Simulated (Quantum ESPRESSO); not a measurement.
# Pt(111), 5 layers against a metal electrode, stepped through the charge of the slab, part 2 of 4

Wanted: a table for Pt(111), 5 layers against a metal electrode against the charge of the slab, and what can be fitted to it.

Quantum ESPRESSO 7.5; plane-wave DFT, PBE, GBRV ultrasoft pseudopotentials.

So far. Step 2 (Relaxing cell and ions of the reference):  The last row is no step: it is a fresh SCF in the final cell with a new plane-wave basis, -1 meV from the row before.

## Step 3: Relaxing the ions of the reference

What the set-up leaves free in this member is relaxed.

System of this step: Pt(111), 5 layers. The cell holds 5 atoms: 5 Pt. Its edges and angles: a = 2.804 Å, b = 2.804 Å, c = 24.333 Å, α = 90.0°, β = 90.0°, γ = 60.0°. It derives from Pt. Vacuum lies along c.

ref.relax.in reads:

```
&control
  prefix = 'ref.relax'
  outdir = './out'
  pseudo_dir = './pseudo'
  nstep = 40
  forc_conv_thr = 0.001
  calculation = 'relax'
/
&system
  ibrav = 0
  nat = 5
  ntyp = 1
  ecutwfc = 40
  ecutrho = 200
  occupations = 'smearing'
  smearing = 'mv'
  degauss = 0.02
/
&electrons
  conv_thr = 1e-08
  mixing_beta = 0.4
  electron_maxstep = 120
  mixing_mode = 'local-TF'
/
&ions
/
ATOMIC_SPECIES
  Pt  195.0840  pt_pbe_v1.4.uspp.F.UPF
CELL_PARAMETERS angstrom
  2.80418573934859 0.00000000000000 0.00000000000000
  1.40209286967429 2.42849608720593 0.00000000000000
  0.00000000000000 0.00000000000000 24.33337170242907
ATOMIC_POSITIONS crystal
  Pt  0.666666666700 0.666666666700 0.311813332204
  Pt  0.000000000000 0.000000000000 0.405906666102
  Pt  0.333333333300 0.333333333300 0.500000000000 0 0 0
  Pt  0.666666666700 0.666666666700 0.594093333898
  Pt  0.000000000000 0.000000000000 0.688186667796
K_POINTS automatic
  12 12 1 0 0 0
```

Started as:

```bash
> OMP_NUM_THREADS=1 mpirun -n 4 pw.x -nk 4 -in ref.relax.in > ref.relax.out
```

What it wrote:

```text
[banner, memory and clock lines left out]
Program PWSCF v.7.5 starts

          URL

     Message from routine setup:
     using ibrav=0 with symmetry is DISCOURAGED, use correct ibrav instead

     G-vector sticks info

     bravais-lattice index     =            0
     lattice parameter (alat)  =       5.2991  a.u.
     unit-cell volume          =    1118.2607 (a.u.)^3
     number of atoms/cell      =            5
     number of atomic types    =            1
     number of electrons       =        80.00
     number of Kohn-Sham states=           48
     kinetic-energy cutoff     =      40.0000  Ry
     charge density cutoff     =     200.0000  Ry
     scf convergence threshold =      1.0E-08
     mixing beta               =       0.4000
     number of iterations used =            8  local-TF  mixing
     energy convergence thresh.=      1.0E-04
     force convergence thresh. =      1.0E-03
     Exchange-correlation=  SLA  PW   PBX  PBC
                           (   1   4   3   4   0   0   0)
     nstep                     =           40

     celldm(1)=   5.299143  celldm(2)=   0.000000  celldm(3)=   0.000000
     celldm(4)=   0.000000  celldm(5)=   0.000000  celldm(6)=   0.000000

     crystal axes: (cart. coord. in units of alat)
               a(1) = (   1.000000   0.000000   0.000000 )
               a(2) = (   0.500000   0.866025   0.000000 )
               a(3) = (   0.000000   0.000000   8.677518 )

     reciprocal axes: (cart. coord. in units 2 pi/alat)
               b(1) = (  1.000000 -0.577350  0.000000 )
               b(2) = (  0.000000  1.154701  0.000000 )
               b(3) = (  0.000000  0.000000  0.115240 )

     PseudoPot. # 1 for Pt read from file:
     ./pseudo/pt_pbe_v1.4.uspp.F.UPF
     Pseudo is Ultrasoft + core correction, Zval = 16.0
     Generated by new atomic code, or converted to UPF format
     Using radial grid of  985 points,  6 beta functions with:
                l(1) =   0
                l(2) =   0
                l(3) =   1
                l(4) =   1
                l(5) =   2
                l(6) =   2
     Q(r) pseudized with  8 coefficients,  rinner =    1.300   1.300   1.300
                                                       1.300   1.300

     atomic species   valence    mass     pseudopotential
     Pt               16.00   195.08400     Pt( 1.00)

     12 Sym. Ops., with inversion, found ( 6 have fractional translation)

   Cartesian axes

     site n.     atom                  positions (alat units)
         1        Pt     tau(   1) = (   1.0000000   0.5773503   2.7057657  )
         2        Pt     tau(   2) = (   0.0000000   0.0000000   3.5222623  )
         3        Pt     tau(   3) = (   0.5000000   0.2886751   4.3387589  )
         4        Pt     tau(   4) = (   1.0000000   0.5773503   5.1552555  )
         5        Pt     tau(   5) = (   0.0000000   0.0000000   5.9717521  )

     number of k points=    19  Marzari-Vanderbilt smearing, width (Ry)=  0.0200
                       cart. coord. in units 2pi/alat
        k(    1) = (   0.0000000   0.0000000   0.0000000), wk =   0.0138889
        k(    2) = (   0.0000000   0.0962250   0.0000000), wk =   0.0833333
        k(    3) = (   0.0000000   0.1924501   0.0000000), wk =   0.0833333
        k(    4) = (   0.0000000   0.2886751   0.0000000), wk =   0.0833333
        k(    5) = (   0.0000000   0.3849002   0.0000000), wk =   0.0833333
        k(    6) = (   0.0000000   0.4811252   0.0000000), wk =   0.0833333
        k(    7) = (   0.0000000  -0.5773503   0.0000000), wk =   0.0416667
        k(    8) = (   0.0833333   0.1443376   0.0000000), wk =   0.0833333
        k(    9) = (   0.0833333   0.2405626   0.0000000), wk =   0.1666667
        k(   10) = (   0.0833333   0.3367877   0.0000000), wk =   0.1666667
        k(   11) = (   0.0833333   0.4330127   0.0000000), wk =   0.1666667
        k(   12) = (   0.0833333  -0.6254628   0.0000000), wk =   0.1666667
        k(   13) = (   0.1666667   0.2886751   0.0000000), wk =   0.0833333
        k(   14) = (   0.1666667   0.3849002   0.0000000), wk =   0.1666667
        k(   15) = (   0.1666667  -0.6735753   0.0000000), wk =   0.1666667
        k(   16) = (   0.1666667  -0.5773503   0.0000000), wk =   0.0833333
        k(   17) = (   0.2500000  -0.7216878   0.0000000), wk =   0.0833333
        k(   18) = (   0.2500000  -0.6254628   0.0000000), wk =   0.1666667
        k(   19) = (   0.3333333  -0.5773503   0.0000000), wk =   0.0277778

     Dense  grid:    53313 G-vectors     FFT dimensions: (  24,  24, 216)

     Smooth grid:    38357 G-vectors     FFT dimensions: (  24,  24, 192)

     Initial potential from superposition of free atoms

     starting charge      77.4999, renormalised to      80.0000

     negative rho (up, down):  9.296E-01 0.000E+00
     Starting wfcs are   60 randomized atomic wfcs

     per-process dynamical memory:    54.0 Mb

     Self-consistent Calculation

     iteration #  1     ecut=    40.00 Ry     beta= 0.40
     Davidson diagonalization with overlap
     ethr =  1.00E-02,  avg # of iterations =  5.2

     negative rho (up, down):  8.674E-01 0.000E+00

     total energy              =   -1053.59163479 Ry
     estimated scf accuracy    <      11.97025050 Ry

     iteration #  2     ecut=    40.00 Ry     beta= 0.40
     Davidson diagonalization with overlap
     ethr =  1.00E-02,  avg # of iterations =  1.1

     negative rho (up, down):  8.400E-01 0.000E+00

     total energy              =   -1053.28972202 Ry
     estimated scf accuracy    <       1.86876914 Ry

     iteration #  3     ecut=    40.00 Ry     beta= 0.40
     Davidson diagonalization with overlap
     ethr =  2.34E-03,  avg # of iterations =  2.1

     negative rho (up, down):  8.431E-01 0.000E+00

     total energy              =   -1053.34565420 Ry
     estimated scf accuracy    <       0.21260578 Ry

     iteration #  4     ecut=    40.00 Ry     beta= 0.40
     Davidson diagonalization with overlap
     ethr =  2.66E-04,  avg # of iterations =  4.8

     negative rho (up, down):  8.557E-01 0.000E+00

     total energy              =   -1053.38215887 Ry
     estimated scf accuracy    <       0.00594807 Ry

     iteration #  5     ecut=    40.00 Ry     beta= 0.40
     Davidson diagonalization with overlap
     ethr =  7.44E-06,  avg # of iterations =  6.0

     negative rho (up, down):  8.770E-01 0.000E+00

     total energy              =   -1053.38169644 Ry
     estimated scf accuracy    <       0.00241218 Ry

     iteration #  6     ecut=    40.00 Ry     beta= 0.40
     Davidson diagonalization with overlap
[...]
6.6766   7.0099   7.1791   8.6268  10.5142  12.7525  14.0677  14.8106

          k = 0.0833 0.4330 0.0000 (  4757 PWs)   bands (ev):

   -45.8084 -45.7736 -45.6671 -45.6292 -45.5968 -45.5438 -45.5161 -45.4746
   -45.4677 -45.2470 -45.2468 -45.0671 -45.0671 -44.8314 -44.8313   0.4481
     0.8388   1.1691   1.3008   1.6670   1.8698   2.1383   2.8454   3.2645
     3.5335   3.7762   3.8749   4.0152   4.5949   4.8175   5.2538   5.3721
     5.5494   6.1044   6.1944   6.2777   6.6638   6.8179   7.0235   7.2424
     7.4679   7.6917   8.0812   9.5749  11.5354  13.5825  14.5205  15.2486

          k = 0.0833-0.6255 0.0000 (  4772 PWs)   bands (ev):

   -45.8451 -45.7840 -45.7047 -45.6271 -45.6153 -45.5499 -45.5207 -45.4854
   -45.4786 -45.2819 -45.2814 -45.0784 -45.0784 -44.8276 -44.8276   0.5118
     0.7151   1.1041   1.1844   1.5342   1.7865   1.9472   2.8075   3.1537
     3.4775   3.7548   4.0034   4.3954   4.6922   5.1225   5.6930   5.9711
     6.3084   6.3826   6.7673   6.8951   6.9764   7.1105   7.1892   7.4638
     8.5390   9.1933   9.5291  10.4912  11.4011  12.8110  13.1339  13.5988

          k = 0.1667 0.2887 0.0000 (  4783 PWs)   bands (ev):

   -45.7762 -45.7266 -45.6118 -45.5829 -45.5537 -45.5447 -45.5018 -45.4603
   -45.4542 -45.1678 -45.1677 -45.0526 -45.0525 -44.8388 -44.8388  -0.0607
     0.6727   1.4922   1.9573   1.9689   2.2817   2.4977   2.6835   2.8352
     3.1057   3.4060   3.5176   3.7355   3.7438   4.3402   4.5540   4.7653
     4.9577   5.3111   5.6066   5.7870   6.1248   6.3706   6.4791   6.6753
     6.7075   6.9114   7.2025   8.6089  10.4468  12.6660  13.9171  14.7480

          k = 0.1667 0.3849 0.0000 (  4769 PWs)   bands (ev):

   -45.7784 -45.7659 -45.6483 -45.6362 -45.5831 -45.5392 -45.5213 -45.4900
   -45.4797 -45.2194 -45.2193 -45.0831 -45.0831 -44.8322 -44.8322   0.7191
     1.0965   1.5339   1.7229   1.9728   2.3017   2.5177   2.8386   2.9547
     3.1356   3.3633   3.6340   3.9912   4.0757   4.2490   4.4082   4.9105
     5.2396   5.3610   5.8188   6.0532   6.3599   6.9387   7.0164   7.2196
     7.6589   7.8300   8.2965   9.6512  11.4939  13.9759  14.9481  15.6736

          k = 0.1667-0.6736 0.0000 (  4769 PWs)   bands (ev):

   -45.8162 -45.7682 -45.6807 -45.6560 -45.6074 -45.5412 -45.5316 -45.5098
   -45.4993 -45.2557 -45.2555 -45.1064 -45.1063 -44.8274 -44.8274   0.9289
     1.0839   1.5092   1.6578   1.8491   2.1443   2.3812   2.7701   3.0274
     3.2188   3.6790   3.8917   4.0459   4.3463   4.7551   5.0262   5.1336
     5.3973   5.9456   6.0904   6.1678   6.5790   7.0596   7.1550   7.4297
     8.8895   9.2813   9.9331  11.1754  12.8692  12.9355  13.7249  14.5866

          k = 0.1667-0.5774 0.0000 (  4752 PWs)   bands (ev):

   -45.8302 -45.7715 -45.6948 -45.6578 -45.6169 -45.5443 -45.5336 -45.5159
   -45.5071 -45.2687 -45.2684 -45.1150 -45.1149 -44.8257 -44.8257   0.9392
     1.0093   1.4335   1.6727   1.8163   2.1564   2.2791   2.7898   2.8341
     3.3652   3.7735   3.9308   4.0758   4.5745   4.7012   5.3957   5.4999
     5.5657   6.1061   6.3772   6.6858   6.6912   6.9180   7.0853   7.2940
    10.1569  10.5638  10.9191  11.3356  11.6686  12.8694  13.2340  13.6628

          k = 0.2500-0.7217 0.0000 (  4739 PWs)   bands (ev):

   -45.7962 -45.7598 -45.6852 -45.6565 -45.5955 -45.5445 -45.5414 -45.5264
   -45.5050 -45.2378 -45.2377 -45.1251 -45.1250 -44.8273 -44.8273   1.2764
     1.3127   1.7888   1.8115   2.2534   2.3434   2.6044   2.8623   2.9051
     3.0979   3.4649   3.4691   4.2052   4.2736   4.2749   4.3705   4.8911
     5.1695   5.4933   5.8048   5.8890   6.5263   7.0824   7.2007   7.4150
     8.9631   9.3678  10.0771  11.3274  12.9443  14.2230  14.2238  15.0119

          k = 0.2500-0.6255 0.0000 (  4752 PWs)   bands (ev):

   -45.8000 -45.7552 -45.7135 -45.6565 -45.6108 -45.5677 -45.5531 -45.5303
   -45.5202 -45.2413 -45.2411 -45.1566 -45.1565 -44.8245 -44.8245   1.3610
     1.4398   1.9077   1.9824   2.1511   2.4978   2.5749   2.6651   2.9193
     3.2073   3.6121   3.6313   4.1851   4.2674   4.6652   4.6936   4.8921
     5.2607   5.6233   5.8201   6.3018   6.6554   6.8854   7.0131   7.1993
    10.3424  11.0627  11.9637  12.0619  12.8379  13.0489  13.6261  14.3019

          k = 0.3333-0.5774 0.0000 (  4764 PWs)   bands (ev):

   -45.7626 -45.7626 -45.7461 -45.6214 -45.6170 -45.6170 -45.5580 -45.5290
   -45.5290 -45.2088 -45.2087 -45.2024 -45.2024 -44.8235 -44.8235   1.6894
     1.7227   1.7227   2.2568   2.2568   2.4432   2.6111   2.8180   2.8180
     3.3857   3.6123   3.6123   4.2985   4.3300   4.3740   4.3740   5.1834
     5.1834   5.4525   5.6231   6.5648   6.5648   6.7686   6.8845   6.8845
    11.6829  11.6829  11.7774  12.4675  12.4675  13.4801  13.9821  13.9821

     the Fermi energy is     7.1055 ev

!    total energy              =   -1053.38098797 Ry
     estimated scf accuracy    <          2.7E-11 Ry
     smearing contrib. (-TS)   =      -0.00159873 Ry
     internal energy E=F+TS    =   -1053.37938924 Ry

     The total energy is F=E-TS. E is the sum of the following terms:
     one-electron contribution =   -7405.53801438 Ry
     hartree contribution      =    3731.09807401 Ry
     xc contribution           =    -284.27206113 Ry
     ewald contribution        =    2905.33261226 Ry

     convergence has been achieved in  11 iterations

     negative rho (up, down):  8.622E-01 0.000E+00

     Forces acting on atoms (cartesian axes, Ry/au):

     atom    1 type  1   force =     0.00000000    0.00000000    0.00131201
     atom    2 type  1   force =     0.00000000   -0.00000000    0.00012714
     atom    3 type  1   force =     0.00000000    0.00000000    0.00000000
     atom    4 type  1   force =     0.00000000   -0.00000000   -0.00012714
     atom    5 type  1   force =     0.00000000   -0.00000000   -0.00131201

     Total force =     0.001864     Total SCF correction =     0.000019
     Energy error            =      7.3E-06 Ry
     Gradient error          =      1.3E-03 Ry/Bohr

     number of scf cycles    =   7
     number of bfgs steps    =   6

     energy             old  =   -1053.3809806900 Ry
     energy             new  =   -1053.3809879692 Ry

     CASE: energy            _new < energy            _old

     new trust radius        =       0.0037081835 bohr
     new conv_thr            =            1.0E-10 Ry

ATOMIC_POSITIONS (crystal)
Pt               0.6666666667        0.6666666667        0.3117817001
Pt               0.0000000000        0.0000000000        0.4067854466
Pt               0.3333333333        0.3333333333        0.5000000000    0   0   0
Pt               0.6666666667        0.6666666667        0.5932145534
Pt              -0.0000000000        0.0000000000        0.6882182999

     XML data file
     NEW-OLD atomic charge density approx. for the potential

     negative rho (up, down):  8.635E-01 0.000E+00

     per-process dynamical memory:    60.2 Mb

     Self-consistent Calculation

     iteration #  1     ecut=    40.00 Ry     beta= 0.40
     Davidson diagonalization with overlap
     ethr =  1.00E-06,  avg # of iterations =  4.0

     negative rho (up, down):  8.635E-01 0.000E+00

     total energy              =   -1053.38097374 Ry
     estimated scf accuracy    <       0.00126766 Ry

     iteration #  2     ecut=    40.00 Ry     beta= 0.40
     Davidson diagonalization with overlap
     ethr =  1.58E-06,  avg # of iterations =  1.0

     negative rho (up, down):  8.635E-01 0.000E+00

     total energy              =   -1053.38099816 Ry
     estimated scf accuracy    <       0.00002280 Ry

     iteration #  3     ecut=    40.00 Ry     beta= 0.40
     Davidson diagonalization with overlap
     ethr =  2.85E-08,  avg # of iterations =  1.2

     negative rho (up, down):  8.634E-01 0.000E+00

     total energy              =   -1053.38099789 Ry
     estimated scf accuracy    <       0.00002752 Ry

     iteration #  4     ecut=    40.00 Ry     beta= 0.40
     Davidson diagonalization with overlap
     ethr =  2.85E-08,  avg # of iterations =  1.0

     negative rho (up, down):  8.634E-01 0.000E+00
```

Run time: 4.4 min. Hardware: 4 MPI ranks of Arm Neoverse V1, shared host; peak memory 0.52 GiB; 18 min of CPU time.

Relaxation path:

```tsv
step	energy less that of the first step (eV)	largest force (eV/Å)
1	0.0000	0.2552
2	-0.0027	0.1805
3	-0.0044	0.1020
4	-0.0052	0.0373
5	-0.0053	0.0380
6	-0.0053	0.0368
7	-0.0054	0.0337
8	-0.0056	0.0285
9	-0.0057	0.0201
```

The atoms that moved most (Å):

```tsv
atom	dx	dy	dz	length
Pt2	0.000	0.000	0.023	0.023
Pt4	0.000	0.000	-0.023	0.023
```

The relaxation lowers the energy by 1 meV an atom. On the free atoms the largest force ends at 0.020 eV/Å.

This step gave:

```
free energy  : -14331.9787 eV
Fermi energy : 7.108 eV
```

(Continued in part 3 of 4.)

[Logs are printed without paths, hosts, clocks, repeated set-up lines and the standing remarks that a program may print on its own settings, such as how far it seeks lower states.]

[Hosts, paths, dates, database ids (printed as entryN), source tags and the programs' standing remarks are cut or masked in the printed files.]

[Maps of the electrostatic potential energy from the unnamed code leave out the sawtooth potential of an applied field or a dipole correction, so their vacuum need not be flat; planar profiles and work functions include it.]
